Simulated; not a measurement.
# Au(111) / 2 layers Al(111) / Au(111): conductance against the span of the transmission's k-mesh, part 2 of 2

A convergence study of Au(111) / 2 layers Al(111) / Au(111) over the span of the transmission's k-mesh.

unnamed code; plane-wave DFT, PBE, PAW files; ballistic transport by layer matching (Landauer), zero bias.

So far, transmission per spin nearest the Fermi level: step 4 (rung 3) 0.712; step 5 (rung 4) 0.718. Also lead conductance per cell (G₀): step 4 0.809; step 5 0.786.

## 6. Rung 5 (continued)

Per spin. Transmission, zone mean against energy, zero at the Fermi level:

| energy (eV) | transmission, zone mean |
| --- | --- |
| -0.270 | 0.707 |
| -0.234 | 0.708 |
| -0.198 | 0.708 |
| -0.162 | 0.709 |
| -0.126 | 0.709 |
| -0.090 | 0.709 |
| -0.054 | 0.708 |
| -0.018 | 0.708 |
| 0.018 | 0.719 |
| 0.054 | 0.731 |
| 0.090 | 0.733 |
| 0.126 | 0.732 |
| 0.162 | 0.729 |
| 0.198 | 0.727 |
| 0.234 | 0.723 |
| 0.270 | 0.720 |

The conductance of the junction is 7.7e14 S/m², 0.34 % under the 7.7e14 S/m² of the last finished run, within the error estimates, leads' steps apart, of 4.2 and 1.7 %.

## 7. Rung 6

This rung of a ladder sets the span of the transmission's k-mesh to 150 Å.

input.yaml

```yaml
crystal:
  lattice:
    - [2.8837582304, 0.0, 0.0]
    - [-1.4418791152, 2.4974078859, 0.0]
    - [0.0, 0.0, 28.1508287041]
  atoms:
    - { symbol: Au, position: [0.0, 0.0, 0.0418207712] }
    - { symbol: Au, position: [0.3333333333, 0.6666666667, 0.1254623137] }
    - { symbol: Au, position: [0.6666666667, 0.3333333333, 0.2091038562] }
    - { symbol: Au, position: [0.0, 0.0, 0.2927453987] }
    - { symbol: Al, position: [0.3333333333, 0.6666666667, 0.3754623137] }
    - { symbol: Al, position: [0.6666666667, 0.3333333333, 0.4572546013] }
    - { symbol: Au, position: [0.0, 0.0, 0.5399715163] }
    - { symbol: Au, position: [0.3333333333, 0.6666666667, 0.6236130588] }
    - { symbol: Au, position: [0.6666666667, 0.3333333333, 0.7072546013] }
    - { symbol: Au, position: [0.0, 0.0, 0.7908961438] }
    - { symbol: Au, position: [0.3333333333, 0.6666666667, 0.8745376863] }
    - { symbol: Au, position: [0.6666666667, 0.3333333333, 0.9581792288] }
kpoints:
  mp_grid: { grid: [13, 13, 1] }
hamiltonian:
  xc: pbe
scf:
  occupations: { method: fermi_dirac, width: 0.1 }
output:
  transmission:
    leads: [[0, 1]]
    kmesh: [62, 62]
    e_range: [-0.27, 0.27]
    de: 0.036
```

Run with:

```console
$ dft run input.yaml --threads 4 --pin off --max-ram 8192MiB --backend cpu --events-out ev --progress --plain --runs-dir out
```

Numbers of over 12 decimals in the logs are rounded to 6 here.

Log:

```text
[...]
Crystal: 12 atoms, lattice volume = 202.740 Å³
Basis set: ecut = 420 eV, 3959 PW (Γ)
Bands: 118, of which v1, the nominal top of the filled ones, is band 98 counted from 1 (97 counted from 0)
Symmetry: 12 space group operations
[...]
k-points: 21 of 169
[...]
--- Transmission ---
  basis      : 61 plane waves across, 43 finite elements along
  points     : 352, standing for a mesh of 62 x 62
[...]
filled         : 35.8 meV over the level at which it is neutral
    channels       : 8.015088e-1 a spin
[...]
slowest decay  : 0.0177 /Å at (0.0484, 0.0484)
  junction   : crystal 0 to crystal 0, -1.66 to 24.14 Å
    transmission   : 7.212216e-1 a spin
[...]
resistance     : 1.2932e-4 Ω µm² beyond half of each lead's own
[key lines of the parts left out:]
SCF converged after 10 iterations
Free energy (F): -132568.517815 eV
Fermi energy:    18.792252 eV
```

Run time: 1.8 min. Hardware: 4 threads of Intel Xeon Platinum 8259CL at 2.50GHz (Skylake/Cascade Lake), shared host; peak memory 0.96 GiB; 6.6 min of CPU time.

This step gave:

| Property | Result |
| --- | --- |
| ballistic conductance of the lead | 8.62e14 S/m² |
| estimated errors of the lead's conductance | 0, 1.3, 0.1 % (band edges, k-mesh, distance from neutral) |
| lead conductance per cell | 0.8013 G₀ |
| conductance of the junction | 7.76e14 S/m² |
| junction conductance per cell | 0.7209 G₀ |
| estimated errors of the junction's conductance | 0.1, 0, 1, 0.1, 0.1 % (energy step, band edges, k-mesh, leads' steps, distance from neutral) |
| area resistance that the stack adds (contact term taken off, spin by spin) | 0.1293 fΩ m² |

Per spin. The transmission, zone mean by energy, zero at the Fermi level:

| energy (eV) | transmission, zone mean |
| --- | --- |
| -0.270 | 0.701 |
| -0.234 | 0.704 |
| -0.198 | 0.704 |
| -0.162 | 0.704 |
| -0.126 | 0.706 |
| -0.090 | 0.716 |
| -0.054 | 0.722 |
| -0.018 | 0.722 |
| 0.018 | 0.721 |
| 0.054 | 0.721 |
| 0.090 | 0.720 |
| 0.126 | 0.718 |
| 0.162 | 0.720 |
| 0.198 | 0.728 |
| 0.234 | 0.728 |
| 0.270 | 0.726 |

The conductance of the junction is 7.8e14 S/m², 0.82 % over the 7.7e14 S/m² of the last finished run, within the error estimates, leads' steps apart, of 1.7 and 1 %.

## 8. The ladder

Times are for 4 threads of Intel Xeon Platinum 8259CL at 2.50GHz (Skylake/Cascade Lake), shared host. The runs compared:

| no. | rung (Å) | conductance of the junction (S/m²) | area resistance that the stack adds (contact term taken off, spin by spin) (fΩ m²) | time | memory (GiB) |
| --- | --- | --- | --- | --- | --- |
| 1 | 35 | 7.71e14 | 0.1480 | 17 s | 0.96 |
| 2 | 60 | 7.72e14 | 0.1128 | 27 s | 0.96 |
| 3 | 100 | 7.69e14 | 0.1389 | 57 s | 0.96 |
| 4 | 150 | 7.76e14 | 0.1293 | 1.8 min | 0.96 |

The runs together. The transmission, zone mean by energy, zero at the Fermi level:

| energy (eV) | 35 | 60 | 100 | 150 |
| --- | --- | --- | --- | --- |
| -0.270 | 0.737 | 0.718 | 0.707 | 0.701 |
| -0.234 | 0.731 | 0.720 | 0.708 | 0.704 |
| -0.198 | 0.721 | 0.719 | 0.708 | 0.704 |
| -0.162 | 0.714 | 0.719 | 0.709 | 0.704 |
| -0.126 | 0.712 | 0.719 | 0.709 | 0.706 |
| -0.090 | 0.711 | 0.719 | 0.709 | 0.716 |
| -0.054 | 0.711 | 0.719 | 0.708 | 0.722 |
| -0.018 | 0.712 | 0.718 | 0.708 | 0.722 |
| 0.018 | 0.718 | 0.717 | 0.719 | 0.721 |
| 0.054 | 0.725 | 0.715 | 0.731 | 0.721 |
| 0.090 | 0.728 | 0.713 | 0.733 | 0.720 |
| 0.126 | 0.728 | 0.711 | 0.732 | 0.718 |
| 0.162 | 0.727 | 0.711 | 0.729 | 0.720 |
| 0.198 | 0.724 | 0.711 | 0.727 | 0.728 |
| 0.234 | 0.721 | 0.708 | 0.723 | 0.728 |
| 0.270 | 0.717 | 0.719 | 0.720 | 0.726 |

## 9. Outcome

| Item | Value |
| --- | --- |
| conductance, span of the transmission's k-mesh 35 | 0.7707×10¹⁵ S/m² |
| conductance, span of the transmission's k-mesh 60 | 0.7718×10¹⁵ S/m² |
| conductance, span of the transmission's k-mesh 100 | 0.7692×10¹⁵ S/m² |
| conductance, span of the transmission's k-mesh 150 | 0.7755×10¹⁵ S/m² |

**Reading.** Over the ladder the conductance spans 21 %. Distance from the last rung (150, 1.8 min): 10: 20 % in 9.5 s; 20: 2.0 % in 12 s; 35: 0.63 % in 17 s; 60: 0.48 % in 27 s; 100: 0.81 % in 57 s. From 35 on, every rung lies within 2 % of the last, at 15 % of its time. The area resistance, a difference of two terms and so more sensitive, spans 0.113 to 0.148 fΩ m² over the rungs at advised settings. The last rung is a reference, not a proven limit, and errors from the settings that all rungs share don't show in this ladder. Spin-orbit coupling is left out, which matters for Au. Among the rungs at advised settings, the program's error estimates for the conductances, leads' steps apart, run from 1 to 9.2 %. Al(111) is stretched by 0.75 % in plane to fit Au(111), at its own atomic volume.

[Logs are printed without paths, hosts, clocks, repeated set-up lines and the standing remarks that a program may print on its own settings, such as how far it seeks lower states.]

[Hosts, paths, dates, database ids (printed as entryN), source tags and the programs' standing remarks are cut or masked in the printed files.]
